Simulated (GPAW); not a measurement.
# zinc-blende (GaP)₁₋ₓ(InP)ₓ at x = 0.25: the P K absorption edge, part 2 of 3

Aim: the P K edge in zinc-blende (GaP)₁₋ₓ(InP)ₓ at x = 0.25, one member of a composition series.

GPAW 26.7.0; X-ray absorption from dipole matrix elements to empty bands, plane-wave PAW LDA.

So far. Step 3 (The field without a hole): The mesh shows a gap of 0.98 eV. The excited electron is kept all the same, so that all members of the series, with or without a gap, are treated alike.

### 5. Spectrum with XCH, P atom 2

The holes are 7.9 Å apart. In GPAW the data set carries the hole's charge, so charge=0 means a charged cell and charge=-1 a neutral one. The excited electron is kept in the cell, where it fills the lowest empty states and screens the hole. After the field has converged, empty bands are computed with the density fixed and the dipole matrix elements are summed.

The absorber has 3 Ga at 2.38 Å and 1 In at 2.49 Å (distorted tetrahedral).

xas.py reads:

```python
import numpy as np
from ase import Atoms
from ase.parallel import parprint, paropen
from gpaw import GPAW, PW, FermiDirac, Mixer, MixerDif, setup_paths
from gpaw.test import gen
setup_paths.insert(0, '.')
gen('P', name='fch1s', xcname='LDA', corehole=(1, 0, 1), write_xml=True)
from gpaw.mpi import world
world.barrier()

atoms = Atoms('GaPGaPInPGaPGaPGaPGaPInP',
    cell=[[0, 5.5555, 5.5555],
     [5.5555, 0, 5.5555],
     [5.5555, 5.5555, 0]],
    scaled_positions=[[0.9995628, 0.9988151, 0.0005159],
     [0.1297065, 0.1106353, 0.1289548],
     [0.0012999, 0.9995397, 0.4991482],
     [0.1248176, 0.1251189, 0.6253351],
     [0.0001265, 0.4990682, 0.0002178],
     [0.1289777, 0.6284746, 0.1301419],
     [0.9992046, 0.5003809, 0.5003498],
     [0.1159221, 0.6341813, 0.6152209],
     [0.4999396, 0.9986381, 0.9993627],
     [0.6245262, 0.1237773, 0.1252081],
     [0.5000947, 0.0012986, 0.5003879],
     [0.6307702, 0.1120436, 0.6290664],
     [0.4992109, 0.4990163, 0.0009814],
     [0.6152344, 0.6332178, 0.116214],
     [0.5007581, 0.5006422, 0.5011382],
     [0.6289295, 0.6308015, 0.6307794]],
    pbc=True)
atoms.calc = calc = GPAW(legacy_gpaw=True, mode=PW(400, force_complex_dtype=True), xc='LDA', setups={1: 'fch1s'},
    kpts={'size': (3, 3, 3), 'gamma': True}, occupations=FermiDirac(0.04),
    charge=-1, mixer=Mixer(0.1, 5, 50), maxiter=150,
    convergence={'density': 0.0001, 'eigenstates': 1e-6}, txt='scf.txt')
energy = atoms.get_potential_energy() + calc.get_reference_energy()
ef = calc.get_fermi_level()
out = dict(energy=energy, fermi=ef, forces=atoms.get_forces().tolist())
parprint(f'all-electron energy {energy:.4f} eV, Fermi level {ef:.4f} eV')
ev = np.array([[calc.get_eigenvalues(k, s) for k in range(len(calc.get_ibz_k_points()))] for s in range(calc.get_number_of_spins())])
out['homo'], out['lumo'], out['counts'] = ev[ev < ef].max(), ev[ev > ef].min(), sorted(set((ev < ef).sum((0, 2)).tolist()))
out['filled'] = (ev[:, 0] < ef).sum(1).tolist()

from ase.units import Ha
from gpaw.xas import dipole_matrix_elements
nb = int(calc.get_number_of_electrons() / 2) + 176
top, nb = nb, nb + 8 + nb // 12
nscf = calc.fixed_density(kpts={'size': (4, 4, 4), 'gamma': True}, nbands=nb,
    convergence={'bands': top, 'eigenstates': 5e-3}, maxiter=60, txt='nscf.txt')
cell = atoms.cell.array
ops = [cell.T @ U.T @ np.linalg.inv(cell.T) for U in nscf.wfs.kd.symmetry.op_scc]
filled = [42]  # bands filled in the ground state, by spin
E = np.arange(-6, 30, 0.1)
fwhm = np.interp(E, [4, 25], [0.9, 3.5])
Y, X, zero, highest = 0, 0, 1e9, 1e9
for spin in range(nscf.get_number_of_spins()):
    wfs = nscf.wfs
    mine = wfs.bd.get_slice()  # this rank's bands
    A = dipole_matrix_elements(wfs.setups[1])
    eps = np.zeros((wfs.kd.nibzkpts, nb))
    d = np.zeros((3, A.shape[1], wfs.kd.nibzkpts, nb), complex)
    for kpt in wfs.kpt_u:
        if kpt.s == spin and 1 in kpt.P_ani:
            eps[kpt.k, mine] = kpt.eps_n * Ha
            d[:, :, kpt.k, mine] = (kpt.weight * wfs.nspins / 2) ** 0.5 * np.inner(A, kpt.P_ani[1])
    world.sum(eps)
    world.sum(d)
    T = np.einsum('amkn,bmkn->abkn', d, d.conj()).real
    T = sum(np.einsum('ai,ijkn,bj->abkn', R, T, R) for R in ops) / len(ops)
    empty = np.ones_like(eps, bool) & (np.arange(nb) >= filled[spin])
    zero, highest = min(zero, eps[empty].min()), min(highest, eps[:, top - 1].min())
    lines = [(eps, T, empty)] if spin == 0 else lines + [(eps, T, empty)]
for eps, T, empty in lines:
    f = np.einsum('aakn->akn', T).reshape(3, -1)
    x = eps.ravel() - zero
    w = np.interp(x, E, fwhm) / 2.35482
    g = np.exp(-0.5 * ((E[:, None] - x) / w) ** 2) / (w * (2 * np.pi) ** 0.5)
    Y = Y + (f * empty.ravel()) @ g.T
    X = X + (f * ~empty.ravel()) @ g.T
out.update(E=E.round(2).tolist(), xas=Y.tolist(), xes=X.tolist(), zero=zero, valid=highest - zero, nk=len(eps), nb=nb)
for i in range(0, len(E), 10):
    parprint(f'{E[i]:7.2f}', *(f'{v:10.3e}' for v in Y[:, i]))
import json
with paropen('out.json', 'w') as f:
    json.dump(out, f)
```

The run is started by

```console
$ OMP_NUM_THREADS=1 mpirun -n 4 gpaw python xas.py
```

Numbers of over 12 decimals in the logs are rounded to 6 here.

The program printed:

```text
Input parameters:
  charge: -1
  convergence: {density: 0.0001,
                eigenstates: 1e-06}
  kpts: {gamma: True,
         size: (3, 3, 3)}
  maxiter: 150
  mixer: {backend: pulay,
          beta: 0.1,
          method: separate,
          nmaxold: 5,
          weight: 50}
  mode: {ecut: 400.0,
         force_complex_dtype: True,
         name: pw}
  occupations: {fixmagmom: False,
                name: fermi-dirac,
                width: 0.04}
  setups: {1: fch1s}

Initialize ...

[... PAW data sets ...]

Reference energy: -708540.202771  # eV

Spin-paired calculation

[... convergence settings ...]
Symmetries present (total): 1
  [... symmetry matrices ...]

27 k-points: 3 x 3 x 3 Monkhorst-Pack grid
14 k-points in the irreducible part of the Brillouin zone
       k-points in crystal coordinates                weights
   0:     0.00000000    0.00000000    0.00000000          1/27
   1:     0.00000000    0.00000000    0.33333333          2/27
   2:     0.00000000    0.33333333   -0.33333333          2/27
   3:     0.00000000    0.33333333    0.00000000          2/27
   4:     0.00000000    0.33333333    0.33333333          2/27
   5:     0.33333333   -0.33333333   -0.33333333          2/27
   6:     0.33333333   -0.33333333    0.00000000          2/27
   7:     0.33333333   -0.33333333    0.33333333          2/27
   8:     0.33333333    0.00000000   -0.33333333          2/27
   9:     0.33333333    0.00000000    0.00000000          2/27
          ...
  13:     0.33333333    0.33333333    0.33333333          2/27

Wave functions: Plane wave expansion
  Cutoff energy: 400.000 eV
  Number of coefficients (min, max): 6201, 6253
  Pulay-stress correction: 0.000000 eV/Ang^3 (de/decut=0.000000)
  Using FFTW library
  Wavefunction extrapolation:
    Improved wavefunction reuse through dual PAW basis

Occupation numbers: Fermi-Dirac:
  width: 0.0400  # eV

Eigensolver
   Davidson(niter=2)

Densities:
  Coarse grid: 40*40*40 grid
  Fine grid: 80*80*80 grid
  Total Charge: 0.000000

Density mixing:
  Method: separate
  Backend: pulay
  Linear mixing parameter: 0.1
  old densities: 5
  Width of damping distribution: 1.1
  Damping of long wavelength oscillations: 50

[... Hamiltonian set-up ...]
Number of atoms: 16
Number of atomic orbitals: 74
Number of bands in calculation: 55
Number of valence electrons: 85
Bands to converge: occupied

... initialized

Initializing position-dependent things.

Density initialized from atomic densities
Creating initial wave functions:
  55 bands from LCAO basis set

                     Ga
                       Ga            Ga

                          P

                 P   In
                   P
             Ga           Ga
          P             P
              Ga
               P
                 P
           In
        P

Atomic positions and initial magnetic moments

Positions:
   0 Ga     5.551783    5.555937   11.101988    ( 0.0000,  0.0000,  0.0000)
   1 P      1.331043    1.436993    1.335219    ( 0.0000,  0.0000,  0.0000)
   2 Ga     8.325961    2.780239    5.560164    ( 0.0000,  0.0000,  0.0000)
   3 P      4.169147    4.167473    1.388522    ( 0.0000,  0.0000,  0.0000)
   4 In     2.773783    0.001913    2.773276    ( 0.0000,  0.0000,  0.0000)
   5 P      4.214494    1.439539    4.208026    ( 0.0000,  0.0000,  0.0000)
   6 Ga     5.559559    8.330774    8.330947    ( 0.0000,  0.0000,  0.0000)
[...]
13 P      4.163468    4.063562    6.935776    ( 0.0000,  0.0000,  0.0000)
  14 In     5.565391    5.566035    5.563279    ( 0.0000,  0.0000,  0.0000)
  15 P      7.008713    6.998313    6.998436    ( 0.0000,  0.0000,  0.0000)

Unit cell:
           periodic     x           y           z      points  spacing
  1. axis:    yes    0.000000    5.555500    5.555500    40     0.1604
  2. axis:    yes    5.555500    0.000000    5.555500    40     0.1604
  3. axis:    yes    5.555500    5.555500    0.000000    40     0.1604

  Lengths:   7.856663   7.856663   7.856663
  Angles:   60.000000  60.000000  60.000000

Effective grid spacing dv^(1/3) = 0.1750

iter:   1   -96.963633
iter:   2   -94.678580   -1.51  -0.93
iter:   3   -91.927065   -1.15  -0.98
iter:   4   -92.088503   -1.96  -1.25
iter:   5   -91.714890   -2.19  -1.28
iter:   6   -91.678866   -2.32  -1.79
iter:   7   -91.639279   -3.08  -2.03
iter:   8   -91.641962c  -3.80  -2.61
iter:   9   -91.637181c  -4.07  -2.51
iter:  10   -91.637126c  -5.08  -3.00
iter:  11   -91.637065c  -6.17c -3.12
iter:  12   -91.637000c  -5.52  -3.25
iter:  13   -91.636999c  -6.76c -3.74
iter:  14   -91.636999c  -6.44c -3.79
iter:  15   -91.636993c  -7.06c -4.01c

Converged after 15 iterations.

Dipole moment: (-25.834309, -24.367585, -25.740202) |e|*Ang

Energy contributions relative to reference atoms: (reference = -708540.202771)

Kinetic:       +197.203473
Potential:     -180.374553
External:        +0.000000
XC:            -109.048267
Entropy (-ST):   -0.014198
Local:           +0.589452
SIC:             +0.000000
--------------------------
Free energy:    -91.644092
Extrapolated:   -91.636993

Showing only first 2 kpts
 Kpt  Band  Eigenvalues  Occupancy
  0    40      4.63292    2.00000
  0    41      4.66285    2.00000
  0    42      5.19561    2.00000
  0    43      5.93596    1.99599

  1    40      4.29990    2.00000
  1    41      4.32862    2.00000
  1    42      5.94638    1.99480
[...]
Fermi level: 6.18437

No gap
No difference between direct/indirect transitions

Forces in eV/Ang:
  0 Ga   -0.38617   -0.51279   -0.37729
  1 P    -0.06267    0.05291   -0.06486
  2 Ga    0.56278    0.37065   -0.33719
  3 P    -0.00792    0.00650    0.08222
  4 In    0.39508   -0.35110    0.39764
  5 P     0.02566    0.10140    0.02993
  6 Ga   -0.03737   -0.02287   -0.13502
[...]
13 P     0.01427   -0.00740   -0.10279
 14 In   -0.00186    0.11542    0.00344
 15 P    -0.00534   -0.00724    0.01352
Scalar-relativistic atomic LDA calculation for P (Phosphorus, Z=15)
Core hole in 1s state (1s occupation: 1.0)
450 radial gridpoints.
|------------------------------------------------|
|------------------------------------------------|
[... the atom generator's iteration count ...]

Energy contributions:
-------------------------
Kinetic:     +261.768075
XC:           -17.966184
Potential:   -505.274962
-------------------------
Total:       -261.473071

state      eigenvalue         ekin         rmax
-----------------------------------------------
1s^1.0 :   -82.316117   109.824186        0.067
2s^2.0 :    -7.841975    17.549438        0.402
2p^6.0 :    -6.203561    17.373857        0.327
3s^2.0 :    -0.984498     2.880452        1.418
3p^3.0 :    -0.625684     2.280322        1.541
-----------------------------------------------
(units: Bohr and Hartree)

Generating PAW setup
Kinetic energy of the core from tauc = 249.749155
Cutoffs:
rc(s)=1.800
rc(p)=1.800
rc(d)=1.800
rc(vbar)=1.620
rc(comp)=1.800
rc(nct)=1.800

Kinetic energy of the core states: 249.166204
Charge: 1.0
Core electrons: 9.0
Valence electrons: 5.0
Pseudo-core charge: 0.082129
Shape function alpha=3.086
Pseudo-electron charge 5.474914
state    eigenvalue         norm
--------------------------------
3s(2) :    -0.984498     1.193424
*s    :     0.015502
3p(3) :    -0.625684     1.001979
*p    :     0.374316
*d    :     0.000000
--------------------------------

Diagonalizing with gridspacing h=0.050

state   all-electron     PAW
-------------------------------
3s:      -0.984498    -0.984928
3p:      -0.625684    -0.626173
*d:                   -0.152187
*f:                   -0.017358
-------------------------------
all-electron energy -708631.8398 eV, Fermi level 6.1844 eV
[...]
27.00  3.377e-06  3.323e-06  3.377e-06
  28.00  3.100e-06  3.028e-06  3.101e-06
  29.00  2.695e-06  2.625e-06  2.695e-06
```

Wall time 5.3 min (4 MPI ranks of Arm Neoverse V2, shared host); peak memory 0.72 GiB; 21 min of CPU time.

The P K spectrum, P atom 2, excited-electron core hole (neutral cell) (energy from the bottom of the conduction band, which holds the excited electron; intensity scaled to a mean of 1 over the first 20 eV):

```
E (eV)  intensity
 -2.00       0.00
 -1.25       0.00
 -0.50       0.00
  0.25       0.14
  1.00       1.07
  1.75       1.60
  2.50       1.32
  3.25       1.41
  4.00       2.16
  4.75       1.24
  5.50       0.95
  6.25       1.32
  7.00       1.43
  7.75       1.04
  8.50       1.04
  9.25       0.88
 10.00       0.71
 10.75       0.69
 11.50       0.77
 12.25       0.87
 13.00       0.95
 13.75       0.96
 14.50       0.90
 15.25       0.84
 16.00       0.81
 16.75       0.78
 17.50       0.75
 18.25       0.70
 19.00       0.69
 19.75       0.70
 20.50       0.72
 21.25       0.72
 22.00       0.72
 22.75       0.74
 23.50       0.79
 24.25       0.85
 25.00       0.89
 25.75       0.90
 26.50       0.88
```

Main maxima below 24 eV (height): 1.6 eV (1.64), 3.8 eV (2.24), 6.7 eV (1.53) and 13.5 eV (0.97). A K edge sees empty p states on the absorber.

The total-energy difference is 2147.15 eV. One term is added: -15.84 eV, since the hole is spin-paired here and a spin-polarised one costs that much less in the free atom (computed apart). The photon energy is then 2131.31 eV. The functional leaves an error in such absolute values: in the free atom LDA prices this hole 8.5 eV below PBE (computed apart), and PBE is itself good to a few eV.

### 6. Cell without a hole, the energy reference

The absorbing element, whose data set is made anew, changes for the next run, so it gets a reference energy of its own.

scf.py reads:

```python
import numpy as np
from ase import Atoms
from ase.parallel import parprint, paropen
from gpaw import GPAW, PW, FermiDirac, Mixer, MixerDif, setup_paths
from gpaw.test import gen
setup_paths.insert(0, '.')
gen('Ga', name='nch1s', xcname='LDA', corehole=(1, 0, 0), write_xml=True)
from gpaw.mpi import world
world.barrier()

atoms = Atoms('GaPGaPInPGaPGaPGaPGaPInP',
    cell=[[0, 5.5555, 5.5555],
     [5.5555, 0, 5.5555],
     [5.5555, 5.5555, 0]],
    scaled_positions=[[0.9995628, 0.9988151, 0.0005159],
     [0.1297065, 0.1106353, 0.1289548],
     [0.0012999, 0.9995397, 0.4991482],
     [0.1248176, 0.1251189, 0.6253351],
     [0.0001265, 0.4990682, 0.0002178],
     [0.1289777, 0.6284746, 0.1301419],
     [0.9992046, 0.5003809, 0.5003498],
     [0.1159221, 0.6341813, 0.6152209],
     [0.4999396, 0.9986381, 0.9993627],
     [0.6245262, 0.1237773, 0.1252081],
     [0.5000947, 0.0012986, 0.5003879],
     [0.6307702, 0.1120436, 0.6290664],
     [0.4992109, 0.4990163, 0.0009814],
     [0.6152344, 0.6332178, 0.116214],
     [0.5007581, 0.5006422, 0.5011382],
     [0.6289295, 0.6308015, 0.6307794]],
    pbc=True)
atoms.calc = calc = GPAW(legacy_gpaw=True, mode=PW(400, force_complex_dtype=True), xc='LDA', setups={2: 'nch1s'},
    kpts={'size': (3, 3, 3), 'gamma': True}, occupations=FermiDirac(0.02),
    charge=0, mixer=Mixer(0.1, 5, 50), maxiter=150,
    convergence={'density': 0.0001, 'eigenstates': 1e-6}, txt='scf.txt')
energy = atoms.get_potential_energy() + calc.get_reference_energy()
ef = calc.get_fermi_level()
out = dict(energy=energy, fermi=ef, forces=atoms.get_forces().tolist())
parprint(f'all-electron energy {energy:.4f} eV, Fermi level {ef:.4f} eV')
ev = np.array([[calc.get_eigenvalues(k, s) for k in range(len(calc.get_ibz_k_points()))] for s in range(calc.get_number_of_spins())])
out['homo'], out['lumo'], out['counts'] = ev[ev < ef].max(), ev[ev > ef].min(), sorted(set((ev < ef).sum((0, 2)).tolist()))
out['filled'] = (ev[:, 0] < ef).sum(1).tolist()
import json
with paropen('out.json', 'w') as f:
    json.dump(out, f)
```

The run is started by

```console
$ OMP_NUM_THREADS=1 mpirun -n 4 gpaw python scf.py
```

The program printed:

```text
Input parameters:
  convergence: {density: 0.0001,
                eigenstates: 1e-06}
  kpts: {gamma: True,
         size: (3, 3, 3)}
  maxiter: 150
  mixer: {backend: pulay,
          beta: 0.1,
          method: separate,
          nmaxold: 5,
          weight: 50}
  mode: {ecut: 400.0,
         force_complex_dtype: True,
         name: pw}
  occupations: {fixmagmom: False,
                name: fermi-dirac,
[...]
4s(2) :    -0.336865     1.140380
*s    :     0.663135
4p(1) :    -0.100461     1.012264
*p    :     0.899539
*d    :     0.000000
--------------------------------

Diagonalizing with gridspacing h=0.050

state   all-electron     PAW
-------------------------------
4s:      -0.336865    -0.337024
4p:      -0.100461    -0.100552
*d:                    0.030615
*f:                    0.065359
-------------------------------
all-electron energy -710778.9907 eV, Fermi level 5.3001 eV
[key lines of the parts left out:]
Converged after 14 iterations.
Dipole moment: (-25.627431, -24.185763, -25.536080) |e|*Ang
Free energy:    -81.226818
Fermi level: 5.30006
```

It took 40 s on 4 MPI ranks; peak memory 0.33 GiB.

Reference energy: -710778.991 eV with the cores included.

(Part 2 of 3 ends here.)

[Banner, clock and machine lines of the logs are left out without a mark of their own.]

[Logs are printed without paths, hosts, clocks, repeated set-up lines and the standing remarks that a program may print on its own settings, such as how far it seeks lower states.]

[Hosts, paths, dates, database ids (printed as entryN), source tags and the programs' standing remarks are cut or masked in the printed files.]

[Lists of maxima count a maximum above −3 eV only where it reaches 4 % of the highest in the window and stands out from its surroundings by 2 % of it (1.5 % where it reaches 55 %); shoulders and weaker maxima are passed over, and of the rest the first, up to two pre-edge ones and the few strongest are named.]
